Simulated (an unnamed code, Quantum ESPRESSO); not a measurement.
# Evanescent states of KZnF3, cubic perovskite type, lattice constant set to 3.946 Å, part 4 of 4

Wanted: the complex band structure of KZnF3, cubic perovskite type, lattice constant set to 3.946 Å, as for a tunnel barrier.

Quantum ESPRESSO 7.5; plane-wave DFT, LDA, GBRV ultrasoft pseudopotentials; cross-check by the unnamed code with PAW datasets.

So far. Step 2 (Ground state): The run needed 9 iterations to bring the estimated error under 1e-09 Ry.

## 6. Cross-check with the unnamed code

A second code with its own PAW datasets, on the same atoms.

Level of this step: plane-wave DFT, LDA, unnamed-code PAW (unnamed code).

input.yaml reads:

```yaml
crystal:
  lattice:
    - [3.946, 0.0, 0.0]
    - [0.0, 3.946, 0.0]
    - [0.0, 0.0, 3.946]
  atoms:
    - { symbol: K, position: [0.0, 0.0, 0.0] }
    - { symbol: F, position: [0.5, 0.5, 0.0] }
    - { symbol: Zn, position: [0.5, 0.5, 0.5] }
    - { symbol: F, position: [0.5, 0.0, 0.5] }
    - { symbol: F, position: [0.0, 0.5, 0.5] }
kpoints:
  mp_grid: { grid: [6, 6, 6] }
hamiltonian:
  xc: lda
scf:
  occupations: { method: fixed }
  convergence: { dr2_threshold: 1.0e-09 }
output:
  transmission:
    leads: [[0, 0]]
    kpoints: [[0, 0], [0.5, 0], [0.5, 0.5], [0.25, 0]]
    e_range: [-1.92, 7.44]
    de: 0.24
```

Run with:

```bash
$ dft run input.yaml --threads 2 --pin off --max-ram 4096MiB --backend cpu --events-out ev --progress --plain --runs-dir out
```

Numbers of over 12 decimals in the logs are rounded to 6 here.

Log:

```text
Engine: dft, x86_64-unknown-linux-gnu
Pseudopotentials: kind: paw
Pseudopotential: K, paw, valence charge 9, recommended cutoff 420 eV (normal), K.paw
Pseudopotential: F, paw, valence charge 7, recommended cutoff 420 eV (normal), F.paw
Pseudopotential: Zn, paw, valence charge 12, recommended cutoff 420 eV (normal), Zn.paw
Functional definition: SPW92
  exchange = slater_x
  correlation = pw_c
Crystal: 5 atoms, lattice volume = 61.443 Å³
Basis set: ecut = 420 eV, 1213 PW (Γ)
Bands: 26, of which v1, the nominal top of the filled ones, is band 21 counted from 1 (20 counted from 0)
Symmetry: 48 space group operations
Space group: Pm-3m (ITA 221), of the structure as read, at distance tolerance 3.9e-5 Å
k-points: 20 of 216
Non-local potential: K, projectors of the file, l = 0: 3, l = 1: 2, l = 2: 2
Non-local potential: F, projectors of the file, l = 0: 2, l = 1: 2, l = 2: 1
Non-local potential: Zn, projectors of the file, l = 0: 2, l = 1: 2, l = 2: 3, l = 3: 1
PAW form: soft (Blöchl's): semilocal exchange-correlation on the pseudo side does not see the compensation charge
PAW frozen core: K, regenerated for the run's functional, and the local potential with it (the file was generated under x = pbe(κ = 0.804, μ = 0.219515), c = pbe(β = 0.066725))
PAW frozen core: F, regenerated for the run's functional, and the local potential with it (the file was generated under x = pbe(κ = 0.804, μ = 0.219515), c = pbe(β = 0.066725))
PAW frozen core: Zn, regenerated for the run's functional, and the local potential with it (the file was generated under x = pbe(κ = 0.804, μ = 0.219515), c = pbe(β = 0.066725))
PAW one-centre angular grid: K, 110 points (default); XC on 64 Gauss nodes
PAW one-centre angular grid: F, 110 points (default); XC on 64 Gauss nodes
PAW one-centre angular grid: Zn, 590 points (default); XC on 64 Gauss nodes
Initial density: superposition of atomic densities (neutral atoms: chi_scale 0, normalization atom), corrected by the library's trained network
Initial wavefunctions: pseudopotential atomic-orbital guess
Functional: x = slater, c = lda
SCF iter   1: F=—  HF=-7128.484672 eV  |F-HF|=—  |Δ(HF+E_count)|=         —  Δρ=2.13e-2  dr2=1.91e-1  ethr=1.77e-3  ⟨swp⟩=4.7  Hψ=2234  notcnv=0  defer=39
preconditioner: auto → Resta (q_TF=auto, 2.561 Å⁻¹)  ε∞=4.2  [insulator: Δε(μ)=3.653 eV  Ē_g=17.262 eV  n_scr=18 (ndim 8)  ℏωp=30.7 eV  f_vac=0.041  ε∞_Penn≈4.2]
SCF iter   2: F=—  HF=-7128.427975 eV  |F-HF|=—  |Δ(HF+E_count)|=   5.67e-2  Δρ=5.12e-3  dr2=5.85e-3  ethr=4.54e-4  ⟨swp⟩=2.0  Hψ=1051  notcnv=0  defer=52
SCF iter   3: F=—  HF=-7128.426556 eV  |F-HF|=—  |Δ(HF+E_count)|=   1.42e-3  Δρ=2.47e-3  dr2=2.04e-3  ethr=1.39e-5  ⟨swp⟩=3.0  Hψ=893  notcnv=0  defer=54
SCF iter   4: F=—  HF=-7128.426014 eV  |F-HF|=—  |Δ(HF+E_count)|=   5.41e-4  Δρ=2.51e-4  dr2=3.14e-5  ethr=4.86e-6  ⟨swp⟩=2.0  Hψ=878  notcnv=0  defer=49
SCF iter   5: F=—  HF=-7128.426028 eV  |F-HF|=—  |Δ(HF+E_count)|=   1.34e-5  Δρ=2.32e-4  dr2=1.65e-5  ethr=7.48e-8  ⟨swp⟩=2.0  Hψ=779  notcnv=0  defer=20
SCF iter   6: F=—  HF=-7128.426020 eV  |F-HF|=—  |Δ(HF+E_count)|=   7.84e-6  Δρ=3.49e-5  dr2=8.75e-7  ethr=3.93e-8  ⟨swp⟩=2.0  Hψ=766  notcnv=0  defer=20
SCF iter   7: F=—  HF=-7128.426020 eV  |F-HF|=—  |Δ(HF+E_count)|=   3.20e-7  Δρ=7.34e-6  dr2=4.96e-8  ethr=2.08e-9  ⟨swp⟩=2.5  Hψ=947  notcnv=0  defer=20
SCF iter   8: F=—  HF=-7128.426020 eV  |F-HF|=—  |Δ(HF+E_count)|=   3.30e-9  Δρ=2.29e-6  dr2=5.12e-9  ethr=1.18e-10  ⟨swp⟩=2.6  Hψ=851  notcnv=0  defer=20
SCF iter   9: F=-7128.426020 eV  HF=-7128.426020 eV  |F-HF|=5.46e-11  |Δ(HF+E_count)|=   1.86e-9  Δρ=4.77e-7  dr2=8.08e-11  ethr=2.38e-12  ⟨swp⟩=8.0  Hψ=1930  notcnv=0
SCF 1 converged in 9 iterations: F = -7128.426020 eV  dr2 = 8.08e-11
  greatest PAW one-centre occupation: 0.995 electrons in one spin orbital (limit 2), on the Zn atom at site 2 (counted from 0), in its partial waves of l = 2
transmission: 7 of 28 steps passed
transmission: 14 of 28 steps passed
transmission: 21 of 28 steps passed
transmission: 28 of 28 steps passed
SCF converged after 9 iterations
Free energy (F): -7128.426020 eV
Harris-Foulkes:  -7128.426020 eV  (|F-HF|=5.46e-11)
Internal energy: -7128.426020 eV  (E = F + TS)
E sigma→0 (E₀):  -7128.426020 eV
Fermi energy:    4.977432 eV
--- Per-component energies (eV) ---
  E_band       = -130.207637
  E_kinetic    = 1004.110087
  E_local      = -3935.761817  (includes V_loc(G=0)·N_el)
  E_nonlocal   = 870.508372
  E_hartree    = 1548.006105
  E_xc         = -502.283673
  E_vxc        = -519.944618  (∫ρ·V_xc dr)
  E_paw        = -3070.845987  (= ΣΔE_a)
  E_vpaw       = -645.137372  (= ΣTr[D̂ρ^β])
  E_aug_tail   = 0.005796  (compensation charges beyond the density's cutoff)
  E_ewald      = -3044.319300
  E_core_change = 2.154396  (= ΣΔE_core)
  E_smearing   = -0.000000  (= −TS)
  E_closure    = 0.000000  (closes the sum)
  Σ components = -7128.426020   (vs F -7128.426020, Δ=0.00e0)
--- Band table (eV; the first three rows and the last of 20) ---
  k-point 0: bands = [... 17 lower, 2.4501, 2.7258, 2.7258, 2.7258, 8.8311, 13.1357, 13.1357, 14.2645, ... 1 higher]
  k-point 1: bands = [... 17 lower, 2.5079, 2.7662, 2.7662, 2.8350, 9.3994, 13.3916, 13.4110, 14.5519, ... 1 higher]
  k-point 2: bands = [... 17 lower, 2.5117, 2.9120, 2.9120, 3.1527, 10.7510, 13.5629, 13.9318, 15.6011, ... 1 higher]
  k-point 19: bands = [... 17 lower, 3.1209, 3.1209, 4.9774, 4.9774, 13.1213, 13.1213, 13.1213, 15.6738, ... 1 higher]
--- Transmission ---
  basis      : 137 plane waves across, 7 finite elements along
  points     : 4, as listed
  energies   : 40 from -1.920000 to 7.440000 eV about the Fermi level, 0.240000 eV apart; the leads are filled to 1.926859 eV, and channels, transmission and decay are at 1.920000 eV
  crystal 0  : K1F3Zn1, at the sites [0, 0], period 3.9460 Å: whole cells are its period
    offset         : up to 0.0000 Å between an atom of the period and one for which it stands
    channels       : 0.000000e0 a spin
    conductance    : none, the energies end too early or step too widely for 300 K: set another output.transmission.e_range or a lower de, or, where they end at an eighth of basis.ecutwfc, a higher one
    slowest decay  : 0.4272 /Å at (0.0000, 0.0000)
```

Elapsed: 17 s, on 2 threads of Intel Xeon 6975P-C (Granite Rapids), shared host; peak memory 0.45 GiB; 22 s of CPU time.

Read from the output:

```
free energy                                      : -7128.4260 eV
gap by band count                                : 3.854 eV
symmetry operations                              : 48
slowest decay at the grid energy nearest mid-gap : 0.4272 Å⁻¹
peak of the smallest κ at the zone centre        : 0.5196 Å⁻¹
peak of the smallest κ at (1/2, 0)               : 0.8463 Å⁻¹
peak of the smallest κ at (1/4, 0)               : 0.7993 Å⁻¹
valence top, on the run's zero                   : 4.977 eV
```

K across = (0, 0) in the cell's reciprocal vectors; values within 0.0025 1/Å of each other count once, columns are sorted by size at each energy, a dash where no further value was kept. The Im kz of the slowest decaying states by energy, zero at the highest filled level of the SCF mesh:

```
energy (eV)  decay 1 (Å⁻¹)  decay 2 (Å⁻¹)  decay 3 (Å⁻¹)
      -1.92          0.233          0.391          0.571
      -1.68         0.0155          0.437          0.464
      -1.20          0.463          0.488          0.681
      -0.96          0.503          0.567          0.735
      -0.72          0.512          0.659          0.756
      -0.24          0.520          0.786          0.831
       0.00          0.519          0.797          0.919
       0.24          0.515          0.805          0.969
       0.72          0.501          0.816          0.970
       0.96          0.490          0.819          0.954
       1.20          0.478          0.821          0.938
       1.68          0.446          0.820          0.905
       1.92          0.427          0.818          0.888
       2.16          0.405          0.815          0.871
       2.64          0.352          0.805          0.838
       2.88          0.320          0.799          0.821
       3.36          0.234          0.784          0.788
       3.60          0.169          0.771          0.774
       3.84         0.0392          0.753          0.764
       4.32          0.717          0.740          0.913
       4.56          0.698          0.726          0.895
       4.80          0.678          0.711          0.877
       5.28          0.636          0.677          0.839
       5.52          0.613          0.658          0.820
       5.76          0.589          0.636          0.800
       6.24          0.536          0.587          0.757
       6.48          0.507          0.558          0.734
       6.72          0.475          0.526          0.709
       7.20          0.105          0.399          0.446
       7.44          0.121          0.352          0.395
```

K across = (0, 0) in the cell's reciprocal vectors. Table of Re kz of states that move upwards, channel 1 by energy, zero at the highest filled level of the SCF mesh:

```
energy (eV)  Re kz of states that move upwards, channel 1 (Å⁻¹)
      -1.92                                               0.448
      -1.68                                                   -
      -1.20                                                   -
      -0.96                                                   -
      -0.72                                                   -
      -0.24                                                   -
       0.00                                                   -
       0.24                                                   -
       0.72                                                   -
       0.96                                                   -
       1.20                                                   -
       1.68                                                   -
       1.92                                                   -
       2.16                                                   -
       2.64                                                   -
       2.88                                                   -
       3.36                                                   -
       3.60                                                   -
       3.84                                                   -
       4.32                                               0.239
       4.56                                               0.298
       4.80                                               0.350
       5.28                                               0.442
       5.52                                               0.486
       5.76                                               0.529
       6.24                                               0.616
       6.48                                               0.665
       6.72                                               0.725
       7.20                                                   -
       7.44                                                   -
```

K across = (1/2, 0) in the cell's reciprocal vectors; values within 0.0025 1/Å of each other count once, columns are sorted by size at each energy, a dash where no further value was kept. The Im kz of the slowest decaying states by energy, zero at the highest filled level of the SCF mesh:

```
energy (eV)  decay 1 (Å⁻¹)  decay 2 (Å⁻¹)  decay 3 (Å⁻¹)
      -1.92          0.149          0.357              -
      -1.68          0.293          0.528          0.601
      -1.20          0.480          0.721          0.771
      -0.96          0.539          0.788          0.815
      -0.72          0.588          0.844          0.848
      -0.24          0.665          0.889          0.931
       0.00         0.0293          0.697          0.902
       0.24          0.222          0.725          0.912
       0.72          0.376          0.773          0.921
       0.96          0.432          0.793          0.923
       1.20          0.481          0.812          0.922
       1.68          0.569          0.844          0.915
       1.92          0.610          0.858          0.909
       2.16          0.651          0.870          0.902
       2.64          0.736          0.883          0.892
       2.88          0.782          0.872          0.901
       3.36          0.846          0.895          0.916
       3.60          0.832          0.922          0.972
       3.84          0.816          0.928           1.03
       4.32          0.780          0.929          0.937
       4.56          0.761          0.867          0.940
       4.80          0.741          0.802          0.942
       5.28          0.676          0.695          0.916
       5.52          0.613          0.670          0.892
       5.76          0.549          0.644          0.868
       6.24          0.404          0.585          0.815
       6.48          0.313          0.552          0.786
       6.72          0.180          0.515          0.756
       7.20          0.428          0.688          0.887
       7.44          0.374          0.651          0.860
```

K across = (1/2, 1/2) in the cell's reciprocal vectors; values within 0.0025 1/Å of each other count once, columns are sorted by size at each energy, a dash where no further value was kept. Table of Im kz of the slowest decaying states by energy, zero at the highest filled level of the SCF mesh:

```
energy (eV)  decay 1 (Å⁻¹)  decay 2 (Å⁻¹)  decay 3 (Å⁻¹)
      -1.92          0.408          0.562          0.636
      -1.68          0.249          0.549          0.849
      -1.20          0.432          0.689           1.02
      -0.96          0.487          0.734           1.07
      -0.72          0.531          0.772           1.11
      -0.24          0.598          0.831           1.16
       0.00         0.0132          0.266          0.624
       0.24          0.180          0.646          0.878
       0.72          0.304          0.680          0.916
       0.96          0.347          0.694          0.933
       1.20          0.384          0.705          0.949
       1.68          0.444          0.721          0.976
       1.92          0.470          0.727          0.988
       2.16          0.493          0.731          0.999
       2.64          0.533          0.734           1.02
       2.88          0.551          0.733           1.03
       3.36          0.582          0.726           1.04
       3.60          0.595          0.721           1.04
       3.84          0.608          0.714           1.05
       4.32          0.629          0.696           1.05
       4.56          0.637          0.684           1.05
       4.80          0.644          0.671           1.04
       5.28          0.640          0.655          0.979
       5.52          0.621          0.657          0.950
       5.76          0.600          0.658          0.921
       6.24          0.551          0.651          0.862
       6.48          0.521          0.643          0.831
       6.72          0.489          0.632          0.800
       7.20          0.408          0.592          0.736
       7.44          0.357          0.559          0.701
```

K across = (1/4, 0) in the cell's reciprocal vectors; values within 0.0025 1/Å of each other count once, columns are sorted by size at each energy, a dash where no further value was kept. Table of Im kz of the slowest decaying states by energy, zero at the highest filled level of the SCF mesh:

```
energy (eV)  decay 1 (Å⁻¹)  decay 2 (Å⁻¹)  decay 3 (Å⁻¹)
      -1.92          0.187          0.307          0.564
      -1.68          0.344          0.498          0.654
      -1.20          0.504          0.702          0.749
      -0.96          0.556          0.771          0.777
      -0.72          0.597          0.798          0.828
      -0.24          0.412          0.647          0.824
       0.00          0.531          0.645          0.831
       0.24          0.638          0.834          0.930
       0.72          0.723          0.829          0.950
       0.96          0.762          0.821          0.960
       1.20          0.799          0.808          0.972
       1.68          0.766          0.872          0.969
       1.92          0.738          0.908          0.945
       2.16          0.707          0.923          0.945
       2.64          0.640          0.887           1.03
       2.88          0.604          0.871           1.03
       3.36          0.530          0.840           1.03
       3.60          0.490          0.825           1.01
       3.84          0.447          0.808          0.981
       4.32          0.348          0.774          0.936
       4.56          0.285          0.755          0.914
       4.80          0.203          0.736          0.892
       5.28          0.695          0.847          0.976
       5.52          0.672          0.823          0.968
       5.76          0.648          0.798          0.960
       6.24          0.597          0.745          0.942
       6.48          0.569          0.716          0.933
       6.72          0.539          0.684          0.923
       7.20          0.471          0.612          0.900
       7.44         0.0495          0.432          0.569
```

## 7. Worked from the printed numbers

T falls as exp(−2κd). With κ = 0.424 1/Å, 10 Å of barrier pass exp(−2 × 0.424 × 10) = 2.1e-4 of that channel, interfaces aside.

## 8. Results

```yaml
gap_on_the_scf_mesh: 3.83 eV
smallest_kappa_at_mid_gap_among_the_four_k_points_at_the_zone_centre: 0.424 Å⁻¹
peak_of_the_smallest_kappa_in_the_stop_band_at_the_zone_centre: 0.516 Å⁻¹
peak_of_the_smallest_kappa_in_the_stop_band_at_1_over_2_0: 0.845 Å⁻¹
peak_of_the_smallest_kappa_in_the_stop_band_at_1_over_4_0: 0.797 Å⁻¹
energy_of_the_peak_at_the_zone_centre_over_the_highest_filled_level: -0.24 eV
peak_at_the_zone_centre_by_dft: 0.520 Å⁻¹
```

**Reading.** With a gap of 3.83 eV on the mesh, the smallest κ at mid-gap among the four k points, at the zone centre is 0.424 Å⁻¹ (LDA, GBRV ultrasoft). For a barrier with the Fermi level at mid-gap the slowest state found, at the zone centre, loses a factor of ten in probability every 2.7 Å or so. Stop bands away from the zone centre are mostly wider than the gap, so their peaks can lie above the conduction bottom. At the zone centre pwcond's peak is 0.516 and the unnamed code's 0.520 1/Å, 1 % apart. A semilocal gap is too small, often by a third to a half and by more in narrow-gap crystals, so real barriers decay faster.

[Logs are printed without paths, hosts, clocks, repeated set-up lines and the standing remarks that a program may print on its own settings, such as how far it seeks lower states.]

[Hosts, paths, dates, database ids (printed as entryN), source tags and the programs' standing remarks are cut or masked in the printed files.]

[Maps of the electrostatic potential energy from the unnamed code leave out the sawtooth potential of an applied field or a dipole correction, so their vacuum need not be flat; planar profiles and work functions include it.]
